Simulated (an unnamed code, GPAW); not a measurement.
# Photoemission of C(111) with CH2Cl on 25 % of the top atoms and H on the rest

Aim: core-level components, unfolded bands and work function of C(111) with CH2Cl on 25 % of the top atoms and H on the rest.

Method: DFT, PBE, plane-wave PAW, default files, scalar-relativistic, in the first sound run; inputs show where later runs differ, in the unnamed code and GPAW 26.7.0.

Most raw output is cut from this account.

## Step 1: The starting structure

The cell holds 35 atoms: 1 Cl, 9 H and 25 C. Cell: a = 5.044 Å, b = 5.044 Å, c = 21.808 Å, α = 90.0°, β = 90.0°, γ = 60.0°. It derives from C. How the cell was made: terminated face; group: CH2Cl; share of top atoms: 0.25; rest: H; oxygen in back bonds: 0; lower face: H. Regions: ad, 7 atoms (1 C, 1 Cl and 5 H); L1, 4 atoms (4 C); L2, 4 atoms (4 C); L3, 4 atoms (4 C); mid, 4 atoms (4 C); rest, 12 atoms (8 C and 4 H). Vacuum lies along c.

## Step 2: Relaxing the atoms

Levels and vacuum steps follow bond lengths, so the atoms are relaxed first. 12 atoms are held to stand for the bulk. A dipole correction cancels the field between unlike faces.

Input file input.yaml:

```yaml
crystal:
  lattice:
    - [5.044499777, 0.0, 0.0]
    - [2.5222498885, 4.3686649563, 0.0]
    - [0.0, 0.0, 21.8081889229]
  atoms:
    - { symbol: Cl, position: [7.5904e-05, 0.332708612, 0.679019655] }
    - { symbol: H, position: [0.794347229, 4.5744e-05, 0.668605219] }
    - { symbol: H, position: [0.205607609, 0.79434781, 0.668605219] }
    - { symbol: C, position: [0.0, 0.0, 0.651758336] }
    - { symbol: H, position: [0.5, 0.0, 0.631123885] }
    - { symbol: H, position: [0.0, 0.5, 0.631123885] }
    - { symbol: H, position: [0.5, 0.5, 0.631123885] }
    - { symbol: C, position: [0.0, 0.0, 0.584352464] }
[... 23 atom lines left out ...]
    - { symbol: H, position: [0.0, 0.0, 0.320980345] }
    - { symbol: H, position: [0.5, 0.0, 0.320980345] }
    - { symbol: H, position: [0.0, 0.5, 0.320980345] }
    - { symbol: H, position: [0.5, 0.5, 0.320980345] }
kpoints:
  mp_grid: { grid: [6, 6, 1] }
scf:
  occupations: { method: fermi_dirac, width: 0.02 }
  n_extra_bands: 25
hamiltonian:
  xc: pbe
  pseudopotentials: { kind: paw }
output:
  forces: true
  write_potential: true
  volumetric_format: []
efield:
  axis: 3
  dipole_correction: true
relax:
  f_tol: 0.03
  max_steps: 70
  constraints: [{ sites: [23, 24, 25, 26, 27, 28, 29, 30, 31, 32, 33, 34] }]
```

The run is started by

```
$ dft run input.yaml --threads 8 --pin off --max-ram 24576MiB --backend cpu --events-out ev --progress --plain --runs-dir out
```

Run time: 2.1 min. Hardware: 8 threads of Arm Neoverse V1, shared host; peak memory 2 GiB; 17 min of CPU time.

Relaxation path:

```tsv
step	energy less that of the first step (eV)	largest force component (eV/Å)
1	0.0000	12.6921
2	-2.6836	6.6335
3	-3.8472	3.0761
4	-4.3486	1.1149
5	-4.5324	0.5143
6	-4.5892	0.2832
7	-4.5972	0.2451
8	-4.6055	0.1440
9	-4.6136	0.1719
10	-4.6272	0.0620
11	-4.6294	0.0436
12	-4.6298	0.0136
```

The atoms that moved most (Å):

```tsv
atom	dx	dy	dz	length
Cl1	-0.826	-0.204	0.767	1.146
H2	0.151	-0.687	0.131	0.715
H3	0.345	0.188	0.133	0.415
C4	-0.004	-0.139	0.167	0.218
H5	-0.002	0.034	0.056	0.066
C8	0.000	0.008	0.059	0.060
H7	-0.022	-0.036	0.039	0.057
H6	0.023	-0.034	0.039	0.057
```

This step gave:

* free energy: -7494.9818 eV
* Fermi energy: 3.040 eV
* symmetry operations: 1
* gap on the k-mesh: 2.911 eV
* ionisation potential, upper face: 4.870 eV
* upper vacuum level less the lowest empty level (Kohn–Sham affinity): 1.958 eV
* ionisation potential, lower face: 3.711 eV

The relaxation ends 132 meV an atom lower, with a largest force component of 0.014 eV/Å on the free atoms.

## Step 3: Bands by layer

The main run: bands along the zone's path, each state's share in the top and middle regions, the DOS and the planar potential. The cell holds 4 small cells, so the bands are unfolded.

Input file input.yaml:

```yaml
crystal:
  lattice:
    - [5.044499777, 0.0, 0.0]
    - [2.5222498885, 4.3686649563, 0.0]
    - [0.0, 0.0, 21.8081889229]
  atoms:
    - { symbol: Cl, position: [-0.1404690968, 0.2861224389, 0.7141849556] }
    - { symbol: H, position: [0.9028735423, -0.1571013309, 0.6746081391] }
    - { symbol: H, position: [0.252342624, 0.8374895391, 0.6747196096] }
    - { symbol: C, position: [0.0152147186, -0.031840863, 0.6594370074] }
    - { symbol: H, position: [0.4958055025, 0.0076721433, 0.6337086801] }
    - { symbol: H, position: [0.0084924742, 0.4921164188, 0.6328907426] }
    - { symbol: H, position: [0.4998468372, 0.491752611, 0.6329115688] }
    - { symbol: C, position: [-0.0009610057, 0.0019151388, 0.5870725713] }
[... 23 atom lines left out ...]
    - { symbol: H, position: [0.0, 0.0, 0.320980345] }
    - { symbol: H, position: [0.5, 0.0, 0.320980345] }
    - { symbol: H, position: [0.0, 0.5, 0.320980345] }
    - { symbol: H, position: [0.5, 0.5, 0.320980345] }
kpoints:
  mp_grid: { grid: [6, 6, 1] }
scf:
  occupations: { method: fermi_dirac, width: 0.02 }
  n_extra_bands: 25
hamiltonian:
  xc: pbe
  pseudopotentials: { kind: paw }
output:
  forces: true
  write_potential: true
  volumetric_format: []
  dos:
    projected:
      site_lists:
        adsorbate: [3, 0, 1, 2, 4, 5, 6]
        layer_1: [7, 8, 9, 10]
        layer_2: [11, 12, 13, 14]
        layer_3: [15, 16, 17, 18]
        middle: [19, 20, 21, 22]
        other_layers: [23, 24, 25, 26, 27, 28, 29, 30, 31, 32, 33, 34]
    de: 0.05
    e_range: [-30, 12]
    method: { smearing: { sigma: 0.12, scheme: gaussian } }
  eigenstates:
    kpoints:
      - [0.33333333, -0.33333333, 0.0]
      - [0.25, -0.375, 0.0]
      - [0.16666667, -0.41666667, 0.0]
      - [0.08333333, -0.45833333, 0.0]
      - [0.0, 0.5, 0.0]
      - [-0.08333333, 0.45833333, 0.0]
      # [... 29 more points ...]
      - [0.25, 0.5, 0.0]
      - [0.29166667, -0.41666667, 0.0]
    e_range: [-8.0, 6.0]
    unfold:
      supercell_matrix: [[2, 0, 0], [0, 2, 0], [0, 0, 1]]
      layers:
        axis: 3
        edges: [0.137563, 0.42336, 0.42346, 0.576161, 0.576261, 0.8976]
efield:
  axis: 3
  dipole_correction: true
```

Elapsed: 75 s, on 8 threads; peak memory 2.8 GiB; 9.9 min of CPU time.

This step gave:

- Fermi energy: 3.020 eV
- gap on the k-mesh: 2.914 eV
- zero of energy: valence-band maximum
- share of occupied states in no projected shell: 0.0037 of the occupied states in the window
- upper vacuum level less the lowest empty level (Kohn–Sham affinity): 1.956 eV
- ionisation potential, lower face: 3.710 eV

A(k,E), total over k along the path and E. Zero: valence-band maximum.

Ten even steps from '0' (0.0 eV⁻¹) to '9' (4.2 eV⁻¹), each cell a mean:
```
443212666667886433654455422344
101330143235454344312433443211
010022124320001334432244300000
100002412333333431133200000001
000000020123333201310000000000
000000013101211022000000000000
000000001343334310000000000000
000000000000110000000000000000
000000000000000000000000000000
000000000000000000000000000000
000000000000000000000000000000
000000000002540000000000000000
000000000044125300000000000000
000000013367986431000000000000
000000223643324535400000000000
000122024556466332254000000000
111232254462113664424766421111
002200434421111235243122453100
131235453300000243531333223331
965344425321112224346310220259
322243142001211021212566564343
122233421000000013222222345631
```
Columns: k along the path (Å⁻¹) from 0 to 3.93; rows upwards: E (eV) from -6.24 to 7.16.

A(k,E), top over k along the path and E. Zero: valence-band maximum.

Values in eV⁻¹, 12 rows by 16 columns, each cell a mean:
```
0.29 0.41 0.42 0.61 0.65 0.54 0.69 0.66 0.46 0.67 0.53 0.53 0.68 0.50 0.46 0.33
0.38 0.21 0.16 0.38 0.48 0.47 0.44 0.44 0.51 0.60 0.34 0.23 0.23 0.21 0.27 0.35
0.19 0.18 0.15 0.11 0.28 0.45 0.41 0.41 0.37 0.06 0.09 0.14 0.15 0.15 0.18 0.17
0.17 0.19 0.17 0.14 0.20 0.24 0.36 0.32 0.21 0.16 0.14 0.14 0.16 0.17 0.19 0.17
0.01 0.01 0.01 0.01 0.01 0.01 0.01 0.01 0.01 0.01 0.01 0.01 0.01 0.01 0.01 0.01
0.00 0.00 0.00 0.00 0.00 0.01 0.01 0.01 0.01 0.00 0.00 0.00 0.00 0.00 0.00 0.00
0.00 0.00 0.00 0.00 0.01 0.09 0.20 0.17 0.04 0.01 0.00 0.00 0.01 0.01 0.00 0.00
0.03 0.02 0.02 0.11 0.16 0.42 0.51 0.51 0.32 0.18 0.04 0.04 0.04 0.04 0.03 0.02
0.32 0.37 0.46 0.37 0.50 0.45 0.28 0.32 0.47 0.43 0.46 0.38 0.30 0.26 0.29 0.31
0.18 0.24 0.18 0.34 0.42 0.36 0.26 0.26 0.39 0.39 0.41 0.35 0.39 0.42 0.25 0.17
0.50 0.44 0.42 0.40 0.39 0.20 0.17 0.18 0.31 0.42 0.37 0.37 0.35 0.27 0.28 0.47
0.47 0.32 0.43 0.39 0.25 0.20 0.22 0.21 0.20 0.31 0.30 0.43 0.51 0.62 0.66 0.53
```
Columns: k along the path (Å⁻¹) from 0 to 3.93; rows upwards: E (eV) from -6.24 to 7.16.

A(k,E), middle over k along the path and E. Zero: valence-band maximum.

Values in eV⁻¹, 12 rows by 16 columns, each cell a mean:
```
0.27 0.27 0.16 0.38 0.65 0.84 1.23 1.06 0.49 0.34 0.34 0.56 0.51 0.52 0.32 0.28
0.06 0.04 0.06 0.05 0.07 0.08 0.07 0.07 0.14 0.37 0.44 0.55 0.70 0.21 0.07 0.06
0.03 0.02 0.01 0.02 0.02 0.03 0.04 0.04 0.03 0.06 0.07 0.04 0.03 0.02 0.02 0.03
0.01 0.01 0.01 0.01 0.03 0.04 0.05 0.05 0.04 0.01 0.01 0.01 0.01 0.01 0.01 0.01
0.00 0.00 0.00 0.00 0.00 0.01 0.01 0.01 0.01 0.00 0.00 0.00 0.00 0.00 0.00 0.00
0.00 0.00 0.00 0.00 0.01 0.01 0.03 0.02 0.01 0.00 0.00 0.00 0.00 0.00 0.00 0.00
0.00 0.00 0.00 0.01 0.02 0.41 0.86 0.77 0.17 0.01 0.01 0.00 0.00 0.00 0.00 0.00
0.00 0.00 0.01 0.27 0.52 1.05 0.97 1.01 0.92 0.59 0.03 0.01 0.01 0.01 0.00 0.00
0.02 0.05 0.37 0.24 0.79 1.12 1.20 1.21 0.91 0.50 0.81 0.65 0.29 0.07 0.03 0.02
0.06 0.38 0.17 0.65 0.85 0.68 0.12 0.23 0.84 0.80 0.43 0.46 0.73 0.89 0.34 0.05
1.11 0.64 0.81 0.79 0.86 0.27 0.18 0.20 0.63 0.79 0.90 0.65 0.43 0.30 0.48 1.04
0.30 0.37 0.58 0.52 0.44 0.07 0.09 0.08 0.16 0.42 0.31 0.66 0.82 0.81 0.83 0.42
```
Columns: k along the path (Å⁻¹) from 0 to 3.93; rows upwards: E (eV) from -6.24 to 7.16.

A(k,E), bottom over k along the path and E. Zero: valence-band maximum.

Ten even steps from '_' (0.00 eV⁻¹) to '@' (1.71 eV⁻¹), each cell a mean:
```
++++====____--::--==--==++==--::::::====--======::....--++++
______::==____::....::--::--::::::::..__--==--------::..____
________--==____::....________....::::::::..::::::__________
__________++##____............::..__..++--..________________
____________..++______........____::##..____________________
______________::**::____________++**________________________
__________________==**++--++****..__________________________
______________________..--::________________________________
____________________________________________________________
____________________________________________________________
____________________________________________________________
______________________::++--________________________________
____________________----..::==--____________________________
________________::--++**@@%%++--::..________________________
____________....::++++--....==++::----______________________
________....__::--++----..::------::..----__________________
________..__..----::--..____..====----..::======::__________
____::::____--::----..________..::--::==--....::--==::..____
..::..::::==--==--..__________..==::--::..--====::..::::::__
%%++==::------::--::....__....::::==::::==--..__::::__::==%%
::....::--::..--..____......____....::..__::======**==::----
__::::::::::==..__________________::........____..::++**::__
```
Columns: k along the path (Å⁻¹) from 0 to 3.93; rows upwards: E (eV) from -6.24 to 7.16.

Peaks of A(k,E) at the labelled points: for each region the eleven nearest the zero at most, each over 6 % of that point's highest, less those above the energy where the solved bands run out; weight and spread sum the levels within three half widths or 0.3 eV, so near peaks share levels. Peaks of the spectral function, the first 40 of 116 rows:

```tsv
point	weight on	E (eV)	A (1/eV)	weight near the peak	rms spread of levels (eV)
K	total	-5.88	0.795	0.977	0.197
K	total	-5.82	0.839	1.313	0.187
K	total	-5.58	5.513	1.071	0.063
K	total	-4.9	8.405	2.492	0.065
K	total	-4.82	8.138	2.492	0.065
K	total	-4.5	3.045	0.949	0.13
K	total	-4.12	0.798	0.143	0.068
K	total	-2.92	1.167	0.447	0.094
K	total	-2.72	1.876	0.447	0.094
K	total	3.3	1.634	0.256	0
K	total	4.98	2.096	0.342	0.016
K	top	-5.58	2.349	0.486	0.072
K	top	-4.82	1.441	0.346	0.056
K	top	-4.48	1.003	0.231	0.124
K	top	-4.08	0.494	0.112	0.097
K	top	-3.82	0.159	0.084	0.152
K	top	-3.72	0.157	0.035	0.056
K	top	-2.92	1.14	0.432	0.094
K	top	-2.72	1.779	0.432	0.094
K	top	-1.72	0.183	0.042	0.071
K	top	3.3	1.511	0.237	0
K	top	4.98	1.771	0.29	0.016
K	middle	-5.58	1.332	0.252	0.062
K	middle	-4.9	4.409	1.263	0.057
K	middle	-4.82	4.638	1.263	0.057
K	middle	-4.5	1.032	0.275	0.13
K	middle	4.98	0.293	0.048	0.017
K	bottom	-5.58	1.829	0.332	0.046
K	bottom	-4.92	3.149	0.882	0.076
K	bottom	-4.76	2.439	1.025	0.143
K	bottom	-4.5	1.011	0.443	0.122
Γ	total	-5.1	4.331	0.87	0.084
Γ	total	-3.28	1.762	0.556	0.126
Γ	total	-3.02	1.688	0.569	0.13
Γ	total	-2.7	0.876	0.131	0.065
Γ	total	-1.98	12.44	1.99	0.005
Γ	total	-1.06	14.08	2.87	0.036
Γ	total	0	12.43	1.994	0.005
Γ	total	2.92	6.24	0.991	0
Γ	total	3.24	2.798	0.418	0
```

The DOS has structure finer than the step of the table below, so its rows give means over 2 eV, whole bins alone (the curve runs from -22.3 to 7.84 eV). Peaks (eV: height): total -6.0: 15.5, -4.8: 16.2, 6.6: 15.0, 7.6: 15.8; C 2p -6.0: 12.6, -4.8: 13.5, -4.4: 10.7, -3.3: 9.67; C 2s -15.6: 3.91, -14.7: 5.12, -13.6: 3.42, -10.0: 3.62; H 1s -4.4: 1.56, 4.9: 1.55, 5.7: 1.63, 6.5: 1.54; Cl 3p -5.5: 1.02, -2.9: 4.40, 3.2: 2.10.

DOS against E, zero at the valence-band maximum; means over each step; values in states/eV/cell:

```tsv
E (eV)	total	C 2p	C 2s	H 1s	Cl 3p	Cl 3s
-20	0.960	0.225	0.702	0.0245	2.6e-4	9.7e-4
-18	3.09	0.898	1.69	0.132	0.0152	0.335
-16	3.93	1.35	2.10	0.120	0.00649	0.331
-14	4.25	1.66	2.33	0.174	0.00640	0.0697
-12	4.34	2.30	1.55	0.299	0.0335	0.120
-10	5.21	3.27	1.54	0.305	0.0297	0.0303
-8	7.28	5.52	0.935	0.642	0.107	0.0185
-6	10.0	7.90	0.605	0.841	0.595	0.0290
-4	11.2	9.21	0.396	0.848	0.708	0.00262
-2	7.02	5.39	0.127	0.384	1.10	5.4e-4
0	0.700	0.672	0.0114	0.00906	0.00419	5.4e-5
2	0.0746	0.0124	0.00370	0.0133	0.00328	5.3e-4
4	3.44	0.745	0.317	0.565	0.303	0.0439
6	9.67	2.98	1.42	1.07	0.0269	0.00427
```

Simulated valence spectra by photon energy, shown to 13 eV, since a deeper line would dwarf them at some energies; the 100 % can be that line's tail at the edge; this run's widths, added to any smearing of the DOS itself: Gaussian 0.35 eV, Lorentzian 0.1 eV plus 0.03 an eV of depth. Table of intensity by binding energy, zero at the valence-band maximum; values in % of the maximum within 13 eV:

```tsv
binding energy (eV)	21.2 eV	150 eV	600 eV	1486.7 eV	9251.7 eV
-1.0	0.788	0.563	0.512	0.563	0.700
-0.5	1.16	0.759	0.658	0.702	0.818
0.0	4.30	1.92	1.27	1.15	1.08
0.5	7.94	3.55	2.39	2.19	2.00
1.0	18.9	9.03	6.26	5.68	4.45
1.5	32.7	16.5	11.9	10.9	8.12
2.0	39.5	21.6	16.4	15.3	11.2
2.5	73.4	62.5	59.2	58.6	40.8
3.0	96.7	93.5	92.7	92.5	63.4
3.5	61.9	38.2	31.7	30.7	23.7
4.0	65.4	30.8	21.1	19.6	17.2
4.5	77.7	38.1	27.4	26.5	25.2
5.0	82.7	46.6	36.5	36.6	35.5
5.5	77.2	47.4	38.4	39.1	39.8
6.0	78.9	46.7	37.3	38.7	42.9
6.5	54.9	33.3	27.2	29.2	35.7
7.0	52.5	29.2	23.1	25.3	33.0
7.5	52.9	29.6	24.0	27.1	38.0
8.0	50.6	28.8	24.2	27.9	39.9
8.5	35.6	21.0	18.3	21.5	31.1
9.0	21.9	15.9	16.1	20.1	30.6
9.5	15.1	12.4	13.3	17.1	27.3
10.0	26.8	23.9	26.6	34.8	57.1
10.5	27.1	25.1	27.8	36.5	60.9
11.0	24.9	27.4	30.7	40.4	68.3
11.5	-	23.5	26.9	35.9	61.9
12.0	-	23.3	27.8	39.1	77.3
12.5	-	25.6	31.8	46.2	99.0
```

Maxima picked by a test of local sharpness, so broad peaks and shoulders can be missing; peaks within 0.45 eV of a curve's cut are left out. Valence peaks, by row, the first 40 of 45 rows:

```tsv
photon energy (eV)	binding energy (eV)	height (% of the maximum within 13 eV)	main shell	its share (%)
21.2	10.14	27.84	C 2p	81.98
21.2	5.788	83.39	C 2p	79.32
21.2	4.838	85.52	C 2p	81.43
21.2	2.888	100	C 2p	53.44
21.2	1.438	33.13	C 2p	83.27
150	17.04	40.37	C 2s	46.56
150	14.64	27.44	C 2s	76.95
150	12.74	26.08	C 2s	65.45
150	11.64	23.75	C 2s	62.2
150	10.84	28.68	C 2s	58.7
150	10.14	25.03	C 2s	57.91
150	7.538	29.65	C 2p	55.2
150	5.738	50.51	C 2p	47.77
150	4.938	47.14	C 2p	51.48
150	2.888	100	Cl 3p	78.63
150	1.438	16.7	C 2p	57.23
600	17.04	64.09	Cl 3s	57.33
600	14.64	37.34	C 2s	84.54
600	12.79	32.74	C 2s	68.59
600	10.84	31.85	C 2s	75.74
600	10.14	27.92	C 2s	76.59
600	9.038	16.28	C 2s	74.76
600	5.738	40.76	Cl 3p	53.91
600	4.938	36.78	Cl 3p	49.83
600	2.888	100	Cl 3p	89.2
1487	17.04	110.5	Cl 3s	67.99
1487	14.64	52.65	C 2s	82.66
1487	12.74	47.38	C 2s	61.82
1487	10.84	41.86	C 2s	78.53
1487	10.14	36.52	C 2s	80.54
1487	9.038	20.43	C 2s	82.53
1487	7.988	27.96	C 2s	64.99
1487	5.738	41.91	Cl 3p	53.61
1487	4.988	36.74	Cl 3p	51.32
1487	2.838	100	Cl 3p	91.29
9252	17.04	307.5	Cl 3s	83.16
9252	14.69	95.09	C 2s	70.4
9252	12.64	100	Cl 3s	56.91
9252	10.89	70.66	C 2s	71.25
9252	10.14	60.09	C 2s	75.75
```

The planar mean, electrostatic potential oscillates, so the rows of the table below give means over windows of 1 Å about each position, cut where the curve ends. Its maxima inside the range that stand out by 2 % of the span (Å: eV): 7.3: -0.241, 9.5: -1.11, 11.5: -1.05, 13.5: -0.517. Its minima: 7.0: -1.27, 8.4: -19.8, 10.5: -20.0, 12.5: -20.4, 14.5: -2.51.

From the valence-band maximum. The planar mean, electrostatic potential by z; means over each step:

```tsv
z (Å)	planar mean, electrostatic potential (eV)
0	4.36
1	3.96
2	3.71
3	3.71
4	3.71
5	3.69
6	3.30
7	-0.103
8	-12.9
9	-8.54
10	-12.3
11	-9.69
12	-11.3
13	-10.4
14	-1.69
15	-1.50
16	1.02
17	4.59
18	4.86
19	4.87
20	4.87
21	4.83
```

Shapes are the site's partial DOS without matrix elements, which overweights lines from ligand s bands. The intensity by emission energy less the core level's binding energy, zero at the valence-band maximum; read off at these points; 7 of 9 lines; values in % of the unpolarised maximum:

```tsv
emission energy less the core level's binding energy (eV)	Cl K-beta	Cl K-beta, E along x	Cl K-beta, E along y	Cl K-beta, E along z	Cl L2,3	C K	C K, E along x
-22.0	0.154	0.127	0.170	0.166	0.822	0.473	0.481
-21.0	0.188	0.142	0.213	0.210	1.30	0.948	0.929
-20.0	0.250	0.161	0.292	0.297	2.42	2.75	2.85
-19.0	0.390	0.183	0.487	0.500	6.26	5.55	5.74
-18.0	0.788	0.210	1.09	1.07	28.8	8.47	8.93
-17.0	1.31	0.245	1.92	1.76	99.6	11.8	11.8
-16.0	0.773	0.289	1.10	0.930	42.2	14.9	15.5
-15.0	0.661	0.347	0.913	0.723	15.1	15.8	17.4
-14.0	1.00	0.426	1.51	1.07	11.9	15.4	17.2
-13.0	1.96	0.539	3.26	2.08	20.6	16.6	17.6
-12.0	2.43	0.718	4.06	2.52	17.2	24.1	25.2
-11.0	2.78	1.02	4.71	2.61	8.04	36.3	33.6
-10.0	3.13	1.47	4.98	2.95	5.18	32.2	30.1
-9.0	4.21	2.84	5.61	4.16	1.98	29.0	30.8
-8.0	9.10	6.35	11.4	9.51	3.57	59.8	55.5
-7.0	17.3	12.8	17.7	21.5	3.97	63.9	66.1
-6.0	34.1	21.3	36.0	45.0	4.93	85.6	85.8
-5.5	38.1	23.4	40.8	50.1	3.89	90.3	87.5
-5.0	35.9	23.5	38.7	45.5	2.29	97.0	88.4
-4.0	36.5	39.6	33.5	36.3	0.565	87.5	87.3
-3.0	97.7	147	75.5	71.1	0.312	81.3	81.8
-2.9	99.6	155	74.2	69.4	0.302	80.1	81.3
-2.8	98.9	159	71.1	66.1	0.291	78.2	80.4
-2.0	43.3	72.6	29.0	28.4	0.240	52.2	53.3
-1.0	12.3	13.4	11.3	12.1	0.196	27.3	28.6
0.0	3.99	5.03	3.41	3.54	0.121	6.59	8.92
1.0	2.04	2.68	1.69	1.74	0.0991	0.996	1.06
```

Sums over each group's atoms; left-over states aren't shared out by site. Site centres, by row:

```tsv
group	element	shell	occupied states	centre of occupied part (eV)	centre up to the window's top (eV)
adsorbate	C	2s	1.074	-13.55	-8.016
adsorbate	C	2p	3.175	-7.055	-3.227
adsorbate	Cl	3s	1.875	-15.31	-14.34
adsorbate	Cl	3p	5.204	-4.205	-3.272
adsorbate	H	1s	4.143	-7.799	-2.943
layer 1	C	2s	3.869	-13.16	-9.533
layer 1	C	2p	12.5	-6.785	-4.893
layer 2	C	2s	3.765	-13.3	-10.21
layer 2	C	2p	12.1	-7.104	-5.293
layer 3	C	2s	3.793	-13.16	-10.18
layer 3	C	2p	12.15	-7.039	-5.333
middle	C	2s	3.79	-13.19	-10.22
middle	C	2p	12.16	-7.051	-5.422
other layers	C	2s	7.701	-13.07	-9.693
other layers	C	2p	24.67	-6.748	-4.973
other layers	H	1s	3.413	-7.144	-2.52
```

(Continued in part 2 of 2.)

[Logs are printed without paths, hosts, clocks, repeated set-up lines and the standing remarks that a program may print on its own settings, such as how far it seeks lower states.]

[Hosts, paths, dates, database ids (printed as entryN), source tags and the programs' standing remarks are cut or masked in the printed files.]

[Maps of the electrostatic potential energy from the unnamed code leave out the sawtooth potential of an applied field or a dipole correction, so their vacuum need not be flat; work functions include it.]
